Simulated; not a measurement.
**CuCl (model cell, started as CsCl type): phonons and vibrational spectra**

Task: relax CuCl (model cell, started as CsCl type), then find its harmonic phonons.

Method: DFT PBEsol, scalar-relativistic, plane waves, PAW; PAW set soft_1.

The structure was built from a prototype and need not be the compound's stable phase.

## 1. The structure

The structure is cubic, space group Pm-3m (No. 221). The conventional cell has a = 3.098 Å, b = 3.098 Å, c = 3.098 Å, α = 90.00°, β = 90.00°, γ = 90.00°. Nearest to Cu lie 8 Cl at 2.68 Å. Nearest to Cl lie 8 Cu at 2.68 Å. Farther neighbours and most contacts between anions are not listed.

## 2. Relaxation

The cell and atoms are relaxed, since residual forces and stress would shift the frequencies.

The input, input.yaml:

```yaml
crystal:
  lattice:
    - [3.09829, 0.0, 0.0]
    - [0.0, 3.09829, 0.0]
    - [0.0, 0.0, 3.09829]
  atoms:
    - { symbol: Cu, position: [0.0, 0.0, 0.0] }
    - { symbol: Cl, position: [0.5, 0.5, 0.5] }
kpoints:
  mp_grid: { grid: [14, 14, 14] }
hamiltonian:
  xc: pbesol
  pseudopotentials: { kind: paw, paw: { folder: soft_1 }, xc_functional: pbe }
scf:
  occupations: { method: gaussian, width: 0.1 }
output:
  forces: true
  stress: true
  eigenvalues: true
  write_density: true
  write_potential: true
  elf: true
  volumetric_format: npy
relax:
  adjacent_minimum: "off"
  f_tol: 0.005
  max_steps: 80
  cell: { stress_tol: 0.05 }
```

Launch:

```console
dft run input.yaml --threads 4 --pin off --max-ram 10240MiB --backend cpu --events-out ev --progress --plain --runs-dir out
```

Numbers of over 12 decimals in the logs are rounded to 6 here.

The program printed:

```text
Engine: dft, aarch64-unknown-linux-gnu
Pseudopotentials: kind: paw
Pseudopotential: Cu, paw, valence charge 19, recommended cutoff 420 eV (normal), soft_1/Cu.paw
Pseudopotential: Cl, paw, valence charge 7, recommended cutoff 420 eV (normal), soft_1/Cl.paw
Functional definition: PBEsol
  exchange = pbesol_x
  correlation = pbesol_c
Crystal: 2 atoms, lattice volume = 29.742 Å³
Basis set: ecut = 420 eV, 587 PW (Γ), exchange–correlation on 48×48×48 points (8 copies of the dense FFT grid, shifted against one another)
Bands: 17, of which v1, the nominal top of the filled ones, is band 13 counted from 1 (12 counted from 0)
Symmetry: 48 space group operations
Space group: Pm-3m (ITA 221), of the structure as read, at distance tolerance 3.1e-5 Å
k-points: 120 of 2744
Non-local potential: Cu, projectors of the file, l = 0: 3, l = 1: 2, l = 2: 3, l = 3: 1
Non-local potential: Cl, projectors of the file, l = 0: 2, l = 1: 2, l = 2: 1
PAW form: soft (Blöchl's): semilocal exchange-correlation on the pseudo side does not see the compensation charge
PAW frozen core: Cu, regenerated for the run's functional, and the local potential with it (the file was generated under x = pbe(κ = 0.804, μ = 0.219515), c = pbe(β = 0.066725))
PAW frozen core: Cl, regenerated for the run's functional, and the local potential with it (the file was generated under x = pbe(κ = 0.804, μ = 0.219515), c = pbe(β = 0.066725))
PAW one-centre angular grid: Cu, 590 points (default); XC on 64 Gauss nodes
PAW one-centre angular grid: Cl, 110 points (default); XC on 64 Gauss nodes
Initial density: superposition of atomic densities (chi_scale 0.1, normalization cell, long waves kept (reshape's long-wave potential 0.00 eV rms))
Initial wavefunctions: pseudopotential atomic-orbital guess
Functional: x = pbesol(κ = 0.804, μ = 0.123457), c = pbesol(β = 0.046)
SCF iter   1: F=—  HF=-7650.192313 eV  |F-HF|=—  |Δ(HF+E_count)|=         —  Δρ=1.08e-1  dr2=2.87e0  ethr=3.10e-3  ⟨swp⟩=5.5  Hψ=9832  notcnv=0
preconditioner: auto → none  [insulator: Δε(μ)=0.357 eV  Ē_g=11.662 eV  σ=0.100 eV  W_gap=0.98  n_scr=6 (ndim 8)  ℏωp=28.9 eV  f_vac=0.000  D(μ)=0.00/eV (n_scr^D=0)  ε∞_Penn≈7.1]
SCF iter   2: F=—  HF=-7650.536986 eV  |F-HF|=—  |Δ(HF+E_count)|=   3.45e-1  Δρ=1.93e-1  dr2=6.62e0  ethr=3.10e-3  ⟨swp⟩=3.4  Hψ=5590  notcnv=0  recentre
SCF iter   3: F=—  HF=-7649.501275 eV  |F-HF|=—  |Δ(HF+E_count)|=    1.04e0  Δρ=2.80e-2  dr2=2.08e-1  ethr=3.10e-3  ⟨swp⟩=2.4  Hψ=5028  notcnv=0
SCF iter   4: F=—  HF=-7649.469500 eV  |F-HF|=—  |Δ(HF+E_count)|=   3.18e-2  Δρ=1.28e-2  dr2=1.75e-2  ethr=8.01e-4  ⟨swp⟩=2.0  Hψ=3924  notcnv=0
SCF iter   5: F=—  HF=-7649.478466 eV  |F-HF|=—  |Δ(HF+E_count)|=   8.97e-3  Δρ=5.11e-3  dr2=2.83e-3  ethr=6.71e-5  ⟨swp⟩=2.0  Hψ=3260  notcnv=0
SCF iter   6: F=—  HF=-7649.480558 eV  |F-HF|=—  |Δ(HF+E_count)|=   2.09e-3  Δρ=2.58e-3  dr2=1.10e-3  ethr=1.09e-5  ⟨swp⟩=2.1  Hψ=2514  notcnv=0
SCF iter   7: F=—  HF=-7649.480438 eV  |F-HF|=—  |Δ(HF+E_count)|=   1.21e-4  Δρ=9.04e-4  dr2=1.58e-4  ethr=4.24e-6  ⟨swp⟩=1.0  Hψ=2044  notcnv=0
SCF iter   8: F=—  HF=-7649.480415 eV  |F-HF|=—  |Δ(HF+E_count)|=   2.26e-5  Δρ=3.65e-4  dr2=2.59e-5  ethr=6.09e-7  ⟨swp⟩=1.5  Hψ=2272  notcnv=0
SCF iter   9: F=—  HF=-7649.480407 eV  |F-HF|=—  |Δ(HF+E_count)|=   8.39e-6  Δρ=1.79e-5  dr2=5.22e-8  ethr=3.85e-10  ⟨swp⟩=8.9  Hψ=15149  notcnv=0
SCF iter  10: F=-7649.480407 eV  HF=-7649.480407 eV  |F-HF|=5.45e-10  |Δ(HF+E_count)|=   1.13e-8  Δρ=1.18e-6  dr2=3.83e-10  ethr=2.01e-10  ⟨swp⟩=5.9  Hψ=11235  notcnv=0
the search or the solves at the SCF's close seem to have found levels that the self-consistency loop had missed (the run counts 1). By its estimate they hold under 1e-12 electrons; where the run keeps them, the occupations were computed again with them
SCF 1 converged in 10 iterations: F = -7649.480407 eV  dr2 = 3.83e-10
  greatest PAW one-centre occupation: 1.000 electrons in one spin orbital (limit 2), on the Cu atom at site 0 (counted from 0), in its partial waves of l = 0
relax step   1: F+E_penalty+E_count = -7649.48040657 eV  Δ(F+E_penalty+E_count) = +0.000e0 eV  max|allowed force component| = 2.169e-30 eV/Å  Δτ_max = 0.0000 Å  P = +1.316 GPa  Ω = 29.742 Å³  (10 SCF iters, dr2 threshold 1.00e-7 eV, accepted)
Crystal: 2 atoms, lattice volume = 30.111 Å³
Basis set: ecut = 420 eV, 619 PW (Γ), exchange–correlation on 48×48×48 points (8 copies of the dense FFT grid, shifted against one another)
Initial density: handed on by an earlier stage of this run
Initial wavefunctions: those handed on with the density
iter 1 solved again at ethr=1.98e-7 eV; its pass at ethr=3.10e-3 eV (dr2=5.15e-5 eV) is discarded
SCF iter   1: F=—  HF=-7649.481968 eV  |F-HF|=—  |Δ(HF+E_count)|=         —  Δρ=5.67e-4  dr2=4.12e-5  ethr=1.98e-7  ⟨swp⟩=2.0  Hψ=12324  notcnv=0
preconditioner: auto → none  [insulator: Δε(μ)=0.357 eV  Ē_g=10.679 eV  σ=0.100 eV  W_gap=0.96  n_scr=6 (ndim 8)  ℏωp=28.7 eV  f_vac=0.000  D(μ)=0.03/eV (n_scr^D=0)  ε∞_Penn≈8.2]
SCF iter   2: F=—  HF=-7649.481953 eV  |F-HF|=—  |Δ(HF+E_count)|=   1.47e-5  Δρ=1.35e-4  dr2=6.05e-6  ethr=1.59e-7  ⟨swp⟩=2.1  Hψ=2805  notcnv=0
SCF iter   3: F=—  HF=-7649.481952 eV  |F-HF|=—  |Δ(HF+E_count)|=   1.33e-6  Δρ=9.05e-5  dr2=1.12e-6  ethr=2.33e-8  ⟨swp⟩=2.0  Hψ=2640  notcnv=0
iter 4 did not close the SCF: its close was put off for the readings that it lacked (scf_convergence_deferred on its scf_iter line)
SCF iter   4: F=-7649.481951 eV  HF=-7649.481951 eV  |F-HF|=5.07e-10  |Δ(HF+E_count)|=   2.23e-7  Δρ=3.32e-6  dr2=1.99e-9  ethr=4.29e-9  ⟨swp⟩=2.2  Hψ=3021  notcnv=0
iter 5 did not close the SCF: its close was put off for the readings that it lacked (scf_convergence_deferred on its scf_iter line)
SCF iter   5: F=-7649.481951 eV  HF=-7649.481951 eV  |F-HF|=3.37e-11  |Δ(HF+E_count)|=  4.09e-11  Δρ=5.47e-7  dr2=3.19e-11  ethr=7.66e-12  ⟨swp⟩=2.1  Hψ=3183  notcnv=0
SCF iter   6: F=-7649.481951 eV  HF=-7649.481951 eV  |F-HF|=9.09e-13  |Δ(HF+E_count)|=  3.73e-11  Δρ=9.75e-8  dr2=1.08e-12  ethr=1.00e-12  ⟨swp⟩=4.0  Hψ=8645  notcnv=0
SCF 2 converged in 6 iterations: F = -7649.481951 eV  dr2 = 1.08e-12
relax step   2: F+E_penalty+E_count = -7649.48195135 eV  Δ(F+E_penalty+E_count) = -1.545e-3 eV  max|allowed force component| = 1.479e-31 eV/Å  Δτ_max = 0.0000 Å  P = +0.326 GPa  Ω = 30.111 Å³  energy of the carried Pulay correction = -3.313e-4 eV  (6 SCF iters, dr2 threshold 2.00e-7 eV, accepted)
Crystal: 2 atoms, lattice volume = 30.234 Å³
iter 1 solved again at ethr=2.16e-8 eV; its pass at ethr=3.10e-3 eV (dr2=5.63e-6 eV) is discarded
SCF iter   1: F=—  HF=-7649.481977 eV  |F-HF|=—  |Δ(HF+E_count)|=         —  Δρ=1.84e-4  dr2=4.47e-6  ethr=2.16e-8  ⟨swp⟩=2.0  Hψ=12050  notcnv=0
preconditioner: auto → none  [insulator: Δε(μ)=0.345 eV  Ē_g=10.656 eV  σ=0.100 eV  W_gap=0.96  n_scr=6 (ndim 8)  ℏωp=28.7 eV  f_vac=0.000  D(μ)=0.03/eV (n_scr^D=0)  ε∞_Penn≈8.2]
SCF iter   2: F=—  HF=-7649.481971 eV  |F-HF|=—  |Δ(HF+E_count)|=   5.84e-6  Δρ=4.49e-5  dr2=6.90e-7  ethr=1.72e-8  ⟨swp⟩=2.2  Hψ=2863  notcnv=0
iter 3 did not close the SCF: its close was put off for the readings that it lacked (scf_convergence_deferred on its scf_iter line)
SCF iter   3: F=-7649.481971 eV  HF=-7649.481971 eV  |F-HF|=3.90e-8  |Δ(HF+E_count)|=   1.54e-7  Δρ=2.95e-5  dr2=1.24e-7  ethr=2.65e-9  ⟨swp⟩=2.0  Hψ=2607  notcnv=0
iter 4 did not close the SCF: its close was put off for the readings that it lacked (scf_convergence_deferred on its scf_iter line)
SCF iter   4: F=-7649.481971 eV  HF=-7649.481971 eV  |F-HF|=3.37e-11  |Δ(HF+E_count)|=   2.59e-8  Δρ=9.89e-7  dr2=1.27e-10  ethr=4.79e-10  ⟨swp⟩=2.1  Hψ=3007  notcnv=0
iter 5 did not close the SCF: its close was put off for the readings that it lacked (scf_convergence_deferred on its scf_iter line)
SCF iter   5: F=-7649.481971 eV  HF=-7649.481971 eV  |F-HF|=0.00e0  |Δ(HF+E_count)|=  3.55e-11  Δρ=1.72e-7  dr2=3.80e-12  ethr=1.00e-12  ⟨swp⟩=2.3  Hψ=3277  notcnv=0
SCF iter   6: F=-7649.481971 eV  HF=-7649.481971 eV  |F-HF|=9.09e-13  |Δ(HF+E_count)|=  9.09e-13  Δρ=3.94e-8  dr2=1.61e-13  ethr=1.00e-12  ⟨swp⟩=4.0  Hψ=8346  notcnv=0
SCF 3 converged in 6 iterations: F = -7649.481971 eV  dr2 = 1.61e-13
relax step   3: F+E_penalty+E_count = -7649.48197123 eV  Δ(F+E_penalty+E_count) = -1.988e-5 eV  max|allowed force component| = 2.235e-30 eV/Å  Δτ_max = 0.0000 Å  P = +0.011 GPa  Ω = 30.234 Å³  energy of the carried Pulay correction = -4.407e-4 eV  (6 SCF iters, dr2 threshold 2.00e-7 eV, accepted)
Initial wavefunctions: pseudopotential atomic-orbital guess (no wavefunctions were taken with the density)
iter 1 solved again at ethr=7.01e-7 eV; its pass at ethr=3.10e-3 eV (dr2=1.82e-4 eV) is discarded
SCF iter   1: F=—  HF=-7649.482296 eV  |F-HF|=—  |Δ(HF+E_count)|=         —  Δρ=4.77e-4  dr2=1.68e-6  ethr=7.01e-7  ⟨swp⟩=3.5  Hψ=15617  notcnv=0
preconditioner: auto → none  [insulator: Δε(μ)=0.344 eV  Ē_g=10.656 eV  σ=0.100 eV  W_gap=0.96  n_scr=6 (ndim 8)  ℏωp=28.7 eV  f_vac=0.000  D(μ)=0.03/eV (n_scr^D=0)  ε∞_Penn≈8.2]
SCF iter   2: F=—  HF=-7649.482382 eV  |F-HF|=—  |Δ(HF+E_count)|=   8.64e-5  Δρ=2.50e-4  dr2=1.24e-6  ethr=6.47e-9  ⟨swp⟩=2.1  Hψ=3463  notcnv=0
SCF iter   3: F=—  HF=-7649.482406 eV  |F-HF|=—  |Δ(HF+E_count)|=   2.36e-5  Δρ=5.81e-5  dr2=3.73e-7  ethr=4.78e-9  ⟨swp⟩=2.0  Hψ=2647  notcnv=0
SCF iter   4: F=—  HF=-7649.482406 eV  |F-HF|=—  |Δ(HF+E_count)|=   3.54e-7  Δρ=6.74e-6  dr2=6.68e-10  ethr=1.43e-9  ⟨swp⟩=2.7  Hψ=3355  notcnv=0
SCF iter   5: F=—  HF=-7649.482406 eV  |F-HF|=—  |Δ(HF+E_count)|=   1.85e-8  Δρ=3.74e-7  dr2=2.61e-11  ethr=2.57e-12  ⟨swp⟩=2.1  Hψ=3114  notcnv=0
SCF iter   6: F=-7649.482406 eV  HF=-7649.482406 eV  |F-HF|=3.64e-12  |Δ(HF+E_count)|=  1.00e-11  Δρ=7.62e-8  dr2=2.78e-13  ethr=1.00e-12  ⟨swp⟩=5.2  Hψ=8169  notcnv=0
SCF 4 converged in 6 iterations: F = -7649.482406 eV  dr2 = 2.78e-13
relax step   4: F+E_penalty+E_count = -7649.48240628 eV  Δ(F+E_penalty+E_count) = -4.351e-4 eV  max|allowed force component| = 2.958e-30 eV/Å  Δτ_max = 0.0000 Å  P = +0.006 GPa  Ω = 30.234 Å³  stress off target by 6.12e-3 GPa  SCF on the basis re-selected at this cell (its energy is not comparable with the rows above)  (6 SCF iters)
basis re-selected at this cell: Δ(F+E_penalty+E_count) = -4.351e-4 eV, ΔP = -0.005 GPa vs the last step (what re-selecting the basis moved, of the pressure what is left beyond the Pulay correction that the steps carried, after the strain that the cell walked since its last selection, with what the two solves' SCF thresholds leave and, on support functions, any second-order correction that the steps lacked; it is no m [...]
SCF converged after 6 iterations
Free energy (F): -7649.482406 eV
Harris-Foulkes:  -7649.482406 eV  (|F-HF|=3.64e-12)
Internal energy: -7649.482264 eV  (E = F + TS)
E sigma→0 (E₀):  -7649.482335 eV
Entropy (-TS):   -0.000142 eV (-0.071 meV/atom)
Fermi energy:    10.538680 eV
--- Per-component energies (eV) ---
  E_band       = -429.578810
  E_kinetic    = 411.473810
  E_local      = -5617.216535  (includes V_loc(G=0)·N_el)
  E_nonlocal   = 942.258350
  E_hartree    = 2399.125738
  E_xc         = -172.267538
  E_vxc        = -201.417967  (∫ρ·V_xc dr)
  E_paw        = -2431.632113  (= ΣΔE_a)
  E_vpaw       = -762.929156  (= ΣTr[D̂ρ^β])
  E_aug_tail   = 0.001200  (compensation charges beyond the density's cutoff)
  E_ewald      = -3181.509811
  E_core_change = 0.284635  (= ΣΔE_core)
  E_smearing   = -0.000142  (= −TS)
  E_closure    = -0.000000  (closes the sum)
  Σ components = -7649.482406   (vs F -7649.482406, Δ=0.00e0)
--- Forces (eV/Å), atoms counted from 1 ---
  atom   1  Cu     0.00000000    -0.00000000     0.00000000
  atom   2  Cl    -0.00000000    -0.00000000     0.00000000
  max |Σ_I F_I| component: 5.65e-30 eV/Å
--- Stress (GPa, compression-positive) ---
        0.006116       0.000000      -0.000000
        0.000000       0.006116       0.000000
        0.000000       0.000000       0.006116
  P = ⅓ Tr σ = 0.0061 GPa (0.061 kbar)
--- Band table (eV; the first three rows and the last of 120) ---
  k-point 0: bands = [... 9 lower, 8.3808, 9.3444, 9.3444, 9.3444, 10.3990, 18.0383, 18.0383, 24.4268]
  k-point 1: bands = [... 9 lower, 8.5429, 9.3472, 9.3963, 9.3963, 10.7559, 18.0613, 18.1848, 23.7873]
  k-point 2: bands = [... 9 lower, 8.7378, 9.3550, 9.5397, 9.5397, 11.4651, 18.1279, 18.5134, 22.7048]
  k-point 119: bands = [... 9 lower, 9.6193, 10.3423, 10.3423, 10.3423, 13.2093, 13.2093, 13.2093, 16.1878]
--- Relaxed structure (3 steps of the walk, 3 accepted, 1 SCFs on fresh bases) ---
  F+E_penalty+E_count = -7649.48240628 eV   max|allowed force component| = 2.958e-30 eV/Å   (the final SCF, on the basis selected at the relaxed cell)
  cell:  # Å, volume = 30.2340 Å³
    - [3.115290, 0, 0]
    - [0, 3.115290, 0.0]
    - [0, 0.0, 3.115290]
  atoms:
    - { symbol: Cu, position: [0, 0, 0] }
    - { symbol: Cl, position: [0.500000, 0.500000, 0.500000] }
```

Run time: 5 s. Hardware: 4 threads of Arm Neoverse V1, shared host; peak memory 0.37 GiB; 18 s of CPU time.

The steps of the relaxation:

| step | energy less that of the first step (eV) | largest force component (eV/Å) | pressure (GPa) | volume (Å³) |
| --- | --- | --- | --- | --- |
| 1 | 0.0000 | 0.0000 | 1.32 | 29.74 |
| 2 | -0.0015 | 0.0000 | 0.33 | 30.11 |
| 3 | -0.0016 | 0.0000 | 0.01 | 30.23 |
| 4* | -0.0020 | 0.0000 | 0.01 | 30.23 |

Relaxation steps marked * repeat the geometry before them on a plane-wave basis chosen anew for their cell, so energy and pressure can jump there.

Forces are held to the 48 operations that the run works with; a distortion that breaks them can't arise in this run.

```csv
"conventional cell, symmetrised",before,after,change
a (Å),3.098,3.115,+0.5 %
b (Å),3.098,3.115,+0.5 %
c (Å),3.098,3.115,+0.5 %
volume (Å³/atom),14.87,15.12,+1.7 %
```

The relaxed structure:

```xyz
2
Lattice="3.1153 0.0000 0.0000 0.0000 3.1153 0.0000 0.0000 0.0000 3.1153" Properties=species:S:1:pos:R:3 pbc="T T T"
Cu    0.0000    0.0000    0.0000
Cl    1.5576    1.5576    1.5576
```

This step gave:

| Property | Result |
| --- | --- |
| pressure | 0.006116 GPa |
| volume per atom | 15.12 Å³ |
| gap on the k-mesh | 0 eV |

Valence density in the ac plane at fractional y = 0.500, with atoms of Cl within 0.2 Å of it. It is the smooth field of the valence electrons, not physical close to the nuclei.

Values in e/Å³, 16 rows by 16 columns:
```
0.1 0.1 0.1 0.1 0.1 0.1 0.1 0.2 0.2 0.2 0.1 0.1 0.1 0.1 0.1 0.1
0.1 0.1 0.1 0.1 0.2 0.2 0.2 0.3 0.3 0.3 0.2 0.2 0.2 0.1 0.1 0.1
0.1 0.1 0.1 0.2 0.2 0.3 0.5 0.5 0.6 0.5 0.5 0.3 0.2 0.2 0.1 0.1
0.1 0.1 0.2 0.2 0.4 0.6 0.8 1.0 1.1 1.0 0.8 0.6 0.4 0.2 0.2 0.1
0.1 0.1 0.2 0.3 0.6 1.0 1.4 1.6 1.7 1.6 1.4 1.0 0.6 0.3 0.2 0.1
0.1 0.1 0.2 0.5 0.8 1.4 1.7 1.7 1.6 1.7 1.7 1.4 0.8 0.5 0.2 0.1
0.1 0.2 0.3 0.5 1.0 1.6 1.7 1.2 0.8 1.2 1.7 1.6 1.0 0.5 0.3 0.2
0.1 0.2 0.3 0.6 1.1 1.7 1.6 0.8 0.4 0.8 1.6 1.7 1.1 0.6 0.3 0.2
0.1 0.2 0.3 0.5 1.0 1.6 1.7 1.2 0.8 1.2 1.7 1.6 1.0 0.5 0.3 0.2
0.1 0.1 0.2 0.5 0.8 1.4 1.7 1.7 1.6 1.7 1.7 1.4 0.8 0.5 0.2 0.1
0.1 0.1 0.2 0.3 0.6 1.0 1.4 1.6 1.7 1.6 1.4 1.0 0.6 0.3 0.2 0.1
0.1 0.1 0.2 0.2 0.4 0.6 0.8 1.0 1.1 1.0 0.8 0.6 0.4 0.2 0.2 0.1
0.1 0.1 0.1 0.2 0.2 0.3 0.5 0.5 0.6 0.5 0.5 0.3 0.2 0.2 0.1 0.1
0.1 0.1 0.1 0.1 0.2 0.2 0.2 0.3 0.3 0.3 0.2 0.2 0.2 0.1 0.1 0.1
0.1 0.1 0.1 0.1 0.1 0.1 0.1 0.2 0.2 0.2 0.1 0.1 0.1 0.1 0.1 0.1
0.1 0.1 0.1 0.1 0.1 0.1 0.1 0.1 0.1 0.1 0.1 0.1 0.1 0.1 0.1 0.1
```
Columns run along a (3.1 Å), rows up along c (3.1 Å). Atoms in or near the plane, at fractional coordinates: Cl at (0.50, 0.50).

ELF in the ac plane at fractional y = 0.500, with atoms of Cl within 0.2 Å of it. It is the smooth field of the valence electrons, not physical close to the nuclei.

Values, 16 rows by 16 columns:
```
0.10 0.10 0.10 0.10 0.11 0.12 0.13 0.14 0.14 0.14 0.13 0.12 0.11 0.10 0.10 0.10
0.09 0.10 0.11 0.15 0.23 0.33 0.42 0.47 0.49 0.47 0.42 0.33 0.23 0.15 0.11 0.10
0.09 0.10 0.15 0.28 0.47 0.64 0.73 0.77 0.78 0.77 0.73 0.64 0.47 0.28 0.15 0.10
0.08 0.11 0.23 0.47 0.70 0.81 0.84 0.85 0.85 0.85 0.84 0.81 0.70 0.47 0.23 0.11
0.08 0.12 0.33 0.64 0.81 0.86 0.86 0.83 0.82 0.83 0.86 0.86 0.81 0.64 0.33 0.12
0.07 0.13 0.42 0.73 0.84 0.86 0.81 0.70 0.63 0.70 0.81 0.86 0.84 0.73 0.42 0.13
0.06 0.14 0.47 0.77 0.85 0.83 0.70 0.44 0.29 0.44 0.70 0.83 0.85 0.77 0.47 0.14
0.06 0.14 0.49 0.78 0.85 0.82 0.63 0.29 0.13 0.29 0.63 0.82 0.85 0.78 0.49 0.14
0.06 0.14 0.47 0.77 0.85 0.83 0.70 0.44 0.29 0.44 0.70 0.83 0.85 0.77 0.47 0.14
0.07 0.13 0.42 0.73 0.84 0.86 0.81 0.70 0.63 0.70 0.81 0.86 0.84 0.73 0.42 0.13
0.08 0.12 0.33 0.64 0.81 0.86 0.86 0.83 0.82 0.83 0.86 0.86 0.81 0.64 0.33 0.12
0.08 0.11 0.23 0.47 0.70 0.81 0.84 0.85 0.85 0.85 0.84 0.81 0.70 0.47 0.23 0.11
0.09 0.10 0.15 0.28 0.47 0.64 0.73 0.77 0.78 0.77 0.73 0.64 0.47 0.28 0.15 0.10
0.09 0.10 0.11 0.15 0.23 0.33 0.42 0.47 0.49 0.47 0.42 0.33 0.23 0.15 0.11 0.10
0.10 0.10 0.10 0.10 0.11 0.12 0.13 0.14 0.14 0.14 0.13 0.12 0.11 0.10 0.10 0.10
0.10 0.10 0.09 0.09 0.08 0.08 0.07 0.06 0.06 0.06 0.07 0.08 0.08 0.09 0.09 0.10
```
Columns run along a (3.1 Å), rows up along c (3.1 Å). Atoms in or near the plane, at fractional coordinates: Cl at (0.50, 0.50).

Electrostatic potential energy in the ac plane at fractional y = 0.500, with atoms of Cl within 0.2 Å of it. With pseudopotentials it is smooth inside the atoms' cores, unlike the true potential.

Ten even steps from '_' (-32 eV) to '@' (14 eV):
```
@@@@@@@@@@@@@@@@@@@@@@@@@@@@@@@@
@@@@@@@@@@@@@@@@@@@@@@@@@@@@@@@@
@@@@@@@@@@@@@@%%%%%%@@@@@@@@@@@@
@@@@@@@@@@%%**++==++**%%@@@@@@@@
@@@@@@@@%%++::......::++%%@@@@@@
@@@@@@@@**::__________::**@@@@@@
@@@@@@%%++..__________..++%%@@@@
@@@@@@%%==..__________..==%%@@@@
@@@@@@%%++..__________..++%%@@@@
@@@@@@@@**::__________::**@@@@@@
@@@@@@@@%%++::......::++%%@@@@@@
@@@@@@@@@@%%**++==++**%%@@@@@@@@
@@@@@@@@@@@@@@%%%%%%@@@@@@@@@@@@
@@@@@@@@@@@@@@@@@@@@@@@@@@@@@@@@
@@@@@@@@@@@@@@@@@@@@@@@@@@@@@@@@
@@@@@@@@@@@@@@@@@@@@@@@@@@@@@@@@
```
Columns run along a (3.1 Å; values clipped at the 3rd and 97th percentile), rows up along c (3.1 Å). Atoms in or near the plane, at fractional coordinates: Cl at (0.50, 0.50).

In this step the volume went from 14.87 to 15.12 Å³/atom.

[end of part 1 of 3]

[Logs are printed without paths, hosts, clocks, repeated set-up lines and the standing remarks that a program may print on its own settings, such as how far it seeks lower states.]

[Hosts, paths, dates, database ids (printed as entryN), source tags and the programs' standing remarks are cut or masked in the printed files.]
